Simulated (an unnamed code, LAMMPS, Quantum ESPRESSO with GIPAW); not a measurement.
# 29Si and 27Al NMR of a model of silicon aluminium oxynitride glass, part 2 of 3

LAMMPS, the unnamed code and Quantum ESPRESSO with GIPAW; PBE.

So far: Making the glass; Relaxing the model.

## (3) Field gradients

Quadrupolar couplings follow from the ground-state density, with its shape near the nuclei restored by PAW, so they come from a single point.

This step: DFT, PBE, plane waves, PAW, scalar-relativistic, field gradients; PAW set soft_1, on the relaxed atoms.

input.yaml

```yaml
crystal:
  lattice:
    - [7.37585455, -0.02931479, 0.33783174]
    - [-0.02931479, 6.96761071, 0.05444404]
    - [0.33783174, 0.05444404, 7.12364789]
  atoms:
    - { symbol: Si, position: [0.20318715, 0.91735961, 0.03215177] }
    - { symbol: Si, position: [0.8108377, 0.59928353, 0.35969012] }
    - { symbol: Si, position: [0.1748875, 0.22278209, 0.73096865] }
    - { symbol: Si, position: [0.49466563, 0.88967576, 0.37993637] }
    - { symbol: Si, position: [0.08553716, 0.9144247, 0.44807968] }
    - { symbol: Si, position: [0.93887493, 0.59185348, 0.94156421] }
    - { symbol: Si, position: [0.55833792, 0.63637909, 0.05941951] }
    - { symbol: Si, position: [0.50243208, 0.17452976, 0.0029704] }
    - { symbol: Al, position: [0.75918452, 0.91726547, 0.73545054] }
    - { symbol: Al, position: [0.83650874, 0.28827188, 0.68806312] }
    - { symbol: Ca, position: [0.31699658, 0.62443517, 0.71294781] }
    - { symbol: Mg, position: [0.51274925, 0.31250842, 0.37943674] }
    - { symbol: O, position: [0.373736, 0.75672957, 0.01940638] }
    - { symbol: O, position: [0.60887462, 0.93085833, 0.55976485] }
    - { symbol: O, position: [0.9377068, 0.53683191, 0.16907172] }
    - { symbol: O, position: [0.07357381, 0.96941026, 0.22184017] }
    - { symbol: O, position: [0.75011135, 0.4047461, 0.48763536] }
    - { symbol: O, position: [0.33182472, 0.32947855, 0.58881268] }
    - { symbol: O, position: [0.07433798, 0.78547427, 0.90052221] }
    - { symbol: O, position: [0.91848061, 0.74419408, 0.49363944] }
    - { symbol: O, position: [0.48555909, 0.41149977, 0.06067621] }
    - { symbol: "N", position: [0.28732712, 0.11450267, 0.90908405] }
    - { symbol: "N", position: [0.7306346, 0.68174039, 0.88489967] }
    - { symbol: "N", position: [0.60886367, 0.67981021, 0.28527634] }
    - { symbol: "N", position: [0.68906701, 0.14493624, 0.85338958] }
    - { symbol: "N", position: [0.49769089, 0.07518526, 0.22271449] }
    - { symbol: "N", position: [0.02615149, 0.41465746, 0.79953628] }
    - { symbol: "N", position: [0.28522829, 0.81714098, 0.4710832] }
    - { symbol: "N", position: [0.00901983, 0.08319499, 0.61821746] }
  symmetry: { detect: false }
kpoints:
  mp_grid: { grid: [2, 2, 2] }
scf:
  occupations: { method: fixed }
hamiltonian:
  xc: pbe
  pseudopotentials: { kind: paw, frozen_core: stored, paw: { folder: soft_1 } }
output:
  forces: true
  stress: true
  efg:
    quadrupole_moments_barn: { Al: 0.1466, Ca: -0.0408, Mg: 0.1994, O: -0.02558, "N": 0.02044 }
  write_density: true
  write_potential: true
  elf: true
  volumetric_format: npy
```

On the command line:

```
$ dft run input.yaml --threads 4 --pin off --max-ram 14336MiB --backend cpu --events-out ev --progress --plain --runs-dir out
```

The program printed:

```text
[... set-up, SCF cycles and energies left out ...]
--- PAW observables at the nuclei: V_zz in 10²¹ V/m², potentials from the cell's mean, atoms counted from 1 ---
  atom   1  Si V_zz =    +4.536332   η = 0.7066   by run symmetry: not_imposed
            electrostatic potential = -1355.790399 V   contact ρ = none
  atom   2  Si V_zz =    -1.422118   η = 0.5290   by run symmetry: not_imposed
            electrostatic potential = -1355.944191 V   contact ρ = none
  atom   3  Si V_zz =    +1.854331   η = 0.1016   by run symmetry: not_imposed
            electrostatic potential = -1356.568502 V   contact ρ = none
  atom   4  Si V_zz =    +3.549388   η = 0.4831   by run symmetry: not_imposed
            electrostatic potential = -1357.714013 V   contact ρ = none
  atom   5  Si V_zz =    -4.534062   η = 0.9848   by run symmetry: not_imposed
            electrostatic potential = -1356.841645 V   contact ρ = none
  atom   6  Si V_zz =    -3.269329   η = 0.6647   by run symmetry: not_imposed
            electrostatic potential = -1356.251040 V   contact ρ = none
  atom   7  Si V_zz =    +3.051244   η = 0.9482   by run symmetry: not_imposed
            electrostatic potential = -1356.270172 V   contact ρ = none
  atom   8  Si V_zz =    -5.181123   η = 0.8092   by run symmetry: not_imposed
            electrostatic potential = -1357.050365 V   contact ρ = none
  atom   9  Al V_zz =    +3.893350   η = 0.2901   by run symmetry: not_imposed   C_q = +13.8010 MHz
            electrostatic potential = -1226.961041 V   contact ρ = none
  atom  10  Al V_zz =    +3.076595   η = 0.8676   by run symmetry: not_imposed   C_q = +10.9058 MHz
            electrostatic potential = -1227.731694 V   contact ρ = none
  atom  11  Ca V_zz =    +5.528796   η = 0.2082   by run symmetry: not_imposed   C_q = -5.4544 MHz
            electrostatic potential = -2213.735555 V   contact ρ = none
  atom  12  Mg V_zz =    +3.505794   η = 0.7584   by run symmetry: not_imposed   C_q = +16.9031 MHz
            electrostatic potential = -1101.244833 V   contact ρ = none
  atom  13  O  V_zz =   +10.256743   η = 0.3537   by run symmetry: not_imposed   C_q = -6.3440 MHz
            electrostatic potential = -620.040802 V   contact ρ = none
  atom  14  O  V_zz =    +7.173216   η = 0.6594   by run symmetry: not_imposed   C_q = -4.4368 MHz
            electrostatic potential = -621.854998 V   contact ρ = none
  atom  15  O  V_zz =    +9.052749   η = 0.1646   by run symmetry: not_imposed   C_q = -5.5993 MHz
            electrostatic potential = -620.327369 V   contact ρ = none
  atom  16  O  V_zz =    +9.364327   η = 0.3845   by run symmetry: not_imposed   C_q = -5.7920 MHz
            electrostatic potential = -620.624873 V   contact ρ = none
  atom  17  O  V_zz =    +6.140501   η = 0.8416   by run symmetry: not_imposed   C_q = -3.7980 MHz
            electrostatic potential = -620.269058 V   contact ρ = none
  atom  18  O  V_zz =    +6.313985   η = 0.5368   by run symmetry: not_imposed   C_q = -3.9053 MHz
            electrostatic potential = -621.463439 V   contact ρ = none
  atom  19  O  V_zz =    +8.475566   η = 0.3309   by run symmetry: not_imposed   C_q = -5.2423 MHz
            electrostatic potential = -620.241177 V   contact ρ = none
  atom  20  O  V_zz =    +8.540526   η = 0.6285   by run symmetry: not_imposed   C_q = -5.2825 MHz
            electrostatic potential = -620.160024 V   contact ρ = none
  atom  21  O  V_zz =    +8.533498   η = 0.3176   by run symmetry: not_imposed   C_q = -5.2782 MHz
            electrostatic potential = -620.362841 V   contact ρ = none
  atom  22  N  V_zz =    -5.508192   η = 0.3094   by run symmetry: not_imposed   C_q = -2.7224 MHz
            electrostatic potential = -513.211992 V   contact ρ = none
  atom  23  N  V_zz =    -3.918852   η = 0.1502   by run symmetry: not_imposed   C_q = -1.9368 MHz
            electrostatic potential = -513.053772 V   contact ρ = none
  atom  24  N  V_zz =    -3.609481   η = 0.4027   by run symmetry: not_imposed   C_q = -1.7839 MHz
            electrostatic potential = -513.091217 V   contact ρ = none
  atom  25  N  V_zz =    -3.746362   η = 0.3568   by run symmetry: not_imposed   C_q = -1.8516 MHz
            electrostatic potential = -514.546224 V   contact ρ = none
  atom  26  N  V_zz =    +3.695437   η = 0.7077   by run symmetry: not_imposed   C_q = +1.8264 MHz
            electrostatic potential = -514.385333 V   contact ρ = none
  atom  27  N  V_zz =    +3.653017   η = 0.9811   by run symmetry: not_imposed   C_q = +1.8055 MHz
            electrostatic potential = -513.386600 V   contact ρ = none
  atom  28  N  V_zz =    +3.129820   η = 0.5425   by run symmetry: not_imposed   C_q = +1.5469 MHz
            electrostatic potential = -514.844227 V   contact ρ = none
  atom  29  N  V_zz =    -3.342394   η = 0.6870   by run symmetry: not_imposed   C_q = -1.6519 MHz
            electrostatic potential = -512.998593 V   contact ρ = none
--- Band table (eV; the first three rows and the last of 8) ---
[...]
```

Run time: 10 s. Hardware: 4 threads of Arm Neoverse V1, shared host; peak memory 1.2 GiB.

The largest coupling is 16.9 MHz, on Mg12 (Mg[4]).

Electrostatic potential energy in the bc plane at fractional x = 0.486, with atoms of Si and Mg and O and N within 0.2 Å of it. With pseudopotentials it is smooth inside the atoms' cores, unlike the true potential.

Ten even steps from '0' (-38 eV) to '9' (12 eV), each cell a mean:
```
8523247778876789999
9753478999888899999
9988889999988999999
9999999999888899999
9999999999888899999
9999999999888899999
9999999999888899999
9999999999988899999
9999988899999998888
8998765789999986446
6898400278999973232
5898300068999972562
6678500278999973232
3127865789999886445
1005888899988888887
4126888778866788999
8655676225632478999
8622253002511268999
8426334114632478999
```
Columns run along b (7.0 Å; values clipped at the 3rd and 97th percentile), rows up along c (7.1 Å). Atoms in or near the plane, at fractional coordinates: Si at (0.89, 0.38), Si at (0.17, 0.00), Mg at (0.31, 0.38), O at (0.41, 0.06), N at (0.08, 0.22).

ELF in the bc plane at fractional x = 0.486, with atoms of Si and Mg and O and N within 0.2 Å of it. It is the smooth field of the valence electrons, not physical close to the nuclei.

Ten even steps from '0' (0.01) to '9' (0.85), each cell a mean:
```
1222148998523677410
1232223554211344200
0122210110000011000
0011100000000000000
0000000000000000000
1000001100001000233
4100134310000001466
6200255420000002467
5200133210000002466
3100001000000012245
2210133200122221111
5662232300366552232
9996233201578774237
9689411001378764269
7259611342146532269
8689515886323310038
8998348889621342115
6863279559822787302
2223279879723898510
```
Columns run along b (7.0 Å), rows up along c (7.1 Å). Atoms in or near the plane, at fractional coordinates: Si at (0.89, 0.38), Si at (0.17, 0.00), Mg at (0.31, 0.38), O at (0.41, 0.06), N at (0.08, 0.22).

## (4) The SCF step for GIPAW

gipaw.x reads the ground state of pw.x, so the SCF is repeated there with files that carry the core reconstruction and a tight threshold.

A patched development version of Quantum ESPRESSO. The PAW files were made with ld1.x from the pslibrary 1.0.0 recipes, with GIPAW reconstruction switched on.

scf.in

```
&control
  calculation = 'scf'
  prefix = 'x'
  outdir = './tmp/'
  pseudo_dir = './'
/
&system
  ibrav = 0
  nat = 29
  ntyp = 6
  ecutwfc = 60
  ecutrho = 390
  nbnd = 76
  nosym = .true.
/
&electrons
  conv_thr = 1.0d-09
  mixing_beta = 0.7
  electron_maxstep = 100
/
ATOMIC_SPECIES
  Si 28.085 Si.pbe-n-kjpaw_psl.1.0.0-gipaw.UPF
  Al 26.982 Al.pbe-n-kjpaw_psl.1.0.0-gipaw.UPF
  Ca 40.078 Ca.pbe-spn-kjpaw_psl.1.0.0-gipaw.UPF
  Mg 24.305 Mg.pbe-spnl-kjpaw_psl.1.0.0-gipaw.UPF
  O 15.999 O.pbe-n-kjpaw_psl.1.0.0-gipaw.UPF
  N 14.007 N.pbe-n-kjpaw_psl.1.0.0-gipaw.UPF
CELL_PARAMETERS angstrom
  7.37585455 -0.02931479 0.33783174
  -0.02931479 6.96761071 0.05444404
  0.33783174 0.05444404 7.12364789
ATOMIC_POSITIONS crystal
  Si 0.20318715 0.91735961 0.03215177
  Si 0.81083770 0.59928353 0.35969012
  Si 0.17488750 0.22278209 0.73096865
  Si 0.49466563 0.88967576 0.37993637
  Si 0.08553716 0.91442470 0.44807968
  Si 0.93887493 0.59185348 0.94156421
  Si 0.55833792 0.63637909 0.05941951
  Si 0.50243208 0.17452976 0.00297040
  Al 0.75918452 0.91726547 0.73545054
  Al 0.83650874 0.28827188 0.68806312
  Ca 0.31699658 0.62443517 0.71294781
  Mg 0.51274925 0.31250842 0.37943674
  O 0.37373600 0.75672957 0.01940638
  O 0.60887462 0.93085833 0.55976485
  O 0.93770680 0.53683191 0.16907172
  O 0.07357381 0.96941026 0.22184017
  O 0.75011135 0.40474610 0.48763536
  O 0.33182472 0.32947855 0.58881268
  O 0.07433798 0.78547427 0.90052221
  O 0.91848061 0.74419408 0.49363944
  O 0.48555909 0.41149977 0.06067621
  N 0.28732712 0.11450267 0.90908405
  N 0.73063460 0.68174039 0.88489967
  N 0.60886367 0.67981021 0.28527634
  N 0.68906701 0.14493624 0.85338958
  N 0.49769089 0.07518526 0.22271449
  N 0.02615149 0.41465746 0.79953628
  N 0.28522829 0.81714098 0.47108320
  N 0.00901983 0.08319499 0.61821746
K_POINTS automatic
  2 2 2 1 1 1
```

On the command line:

```
$ mpirun -np 4 pw.x -nk 2 -in scf.in > scf.out
```

The program printed:

```text
bravais-lattice index     =            0
     lattice parameter (alat)  =      13.9531  a.u.
     unit-cell volume          =    2464.9967 (a.u.)^3
     number of atoms/cell      =           29
     number of atomic types    =            6
     number of electrons       =       152.00
     number of Kohn-Sham states=           76
     kinetic-energy cutoff     =      60.0000  Ry
     charge density cutoff     =     390.0000  Ry
     scf convergence threshold =      1.0E-09
     mixing beta               =       0.7000
     number of iterations used =            8  plain     mixing
     Exchange-correlation= SLA-PW-PBX-PBC
                           (   1   4   3   4   0   0   0)
[...]
Si                4.00    28.08500     Si( 1.00)
     Al                3.00    26.98200     Al( 1.00)
     Ca               10.00    40.07800     Ca( 1.00)
     Mg               10.00    24.30500     Mg( 1.00)
     O                 6.00    15.99900     O ( 1.00)
     N                 5.00    14.00700     N ( 1.00)

     No symmetry found
[...]
number of k points=     4
[...]
Dense  grid:   320563 G-vectors     FFT dimensions: (  90,  90,  90)

     Smooth grid:   154865 G-vectors     FFT dimensions: (  72,  72,  72)

     Check: negative core charge=   -0.000004

     Initial potential from superposition of free atoms

     starting charge     151.9851, renormalised to     152.0000
     Starting wfcs are  121 randomized atomic wfcs

     Self-consistent Calculation

     iteration #  1     ecut=    60.00 Ry     beta= 0.70
     Davidson diagonalization with overlap
     ethr =  1.00E-02,  avg # of iterations =  2.0

     total energy              =   -1325.65199405 Ry
     estimated scf accuracy    <       9.89759306 Ry

     iteration #  2     ecut=    60.00 Ry     beta= 0.70
     Davidson diagonalization with overlap
     ethr =  6.51E-03,  avg # of iterations =  5.5

     total energy              =   -1329.43685680 Ry
     estimated scf accuracy    <       5.05486338 Ry

     iteration #  3     ecut=    60.00 Ry     beta= 0.70
     Davidson diagonalization with overlap
     ethr =  3.33E-03,  avg # of iterations =  3.0

     total energy              =   -1330.73138852 Ry
     estimated scf accuracy    <       0.48514300 Ry

     iteration #  4     ecut=    60.00 Ry     beta= 0.70
     Davidson diagonalization with overlap
     ethr =  3.19E-04,  avg # of iterations =  6.0

     total energy              =   -1331.18532806 Ry
     estimated scf accuracy    <       0.66137440 Ry

     iteration #  5     ecut=    60.00 Ry     beta= 0.70
     Davidson diagonalization with overlap
     ethr =  3.19E-04,  avg # of iterations =  1.0

     total energy              =   -1330.90002998 Ry
     estimated scf accuracy    <       0.40678077 Ry

     iteration #  6     ecut=    60.00 Ry     beta= 0.70
     Davidson diagonalization with overlap
     ethr =  2.68E-04,  avg # of iterations =  7.2

     total energy              =   -1330.98543497 Ry
     estimated scf accuracy    <       1.16815184 Ry

[...]
total energy              =   -1331.13624765 Ry
[...]
iteration # 23     ecut=    60.00 Ry     beta= 0.70
     Davidson diagonalization with overlap
     ethr =  1.88E-11,  avg # of iterations =  8.2

     total energy              =   -1331.13624768 Ry
     estimated scf accuracy    <       0.00000002 Ry

     iteration # 24     ecut=    60.00 Ry     beta= 0.70
     Davidson diagonalization with overlap
     ethr =  1.62E-11,  avg # of iterations =  4.0

     total energy              =   -1331.13624768 Ry
     estimated scf accuracy    <          1.3E-09 Ry

     iteration # 25     ecut=    60.00 Ry     beta= 0.70
     Davidson diagonalization with overlap
     ethr =  8.78E-13,  avg # of iterations = 10.0

     End of self-consistent calculation
     [one-electron energies left out]

!    total energy              =   -1331.13624768 Ry
     total all-electron energy =     -9606.742336 Ry
     estimated scf accuracy    <          4.0E-10 Ry

     The total energy is the sum of the following terms:
     one-electron contribution =    -361.91661496 Ry
     hartree contribution      =     262.21052901 Ry
     xc contribution           =    -200.74382425 Ry
     ewald contribution        =    -451.94820304 Ry
     one-center paw contrib.   =    -578.73813443 Ry

     convergence has been achieved in  25 iterations
[...]
JOB DONE.
```

[end of part 2 of 3]

[Banner, clock, file and message-heading lines were taken out of the pw.x and gipaw.x logs.]

[Logs are printed without paths, hosts, clocks, repeated set-up lines and the standing remarks that a program may print on its own settings, such as how far it seeks lower states.]

[Hosts, paths, dates, database ids (printed as entryN), source tags and the programs' standing remarks are cut or masked in the printed files.]

[Where a shifted k mesh is named, it is that of the shielding runs; field gradients and relaxations by the unnamed code can have run on the unshifted mesh.]

[This study's Quantum ESPRESSO runs used a patched development version (8.0dev).]
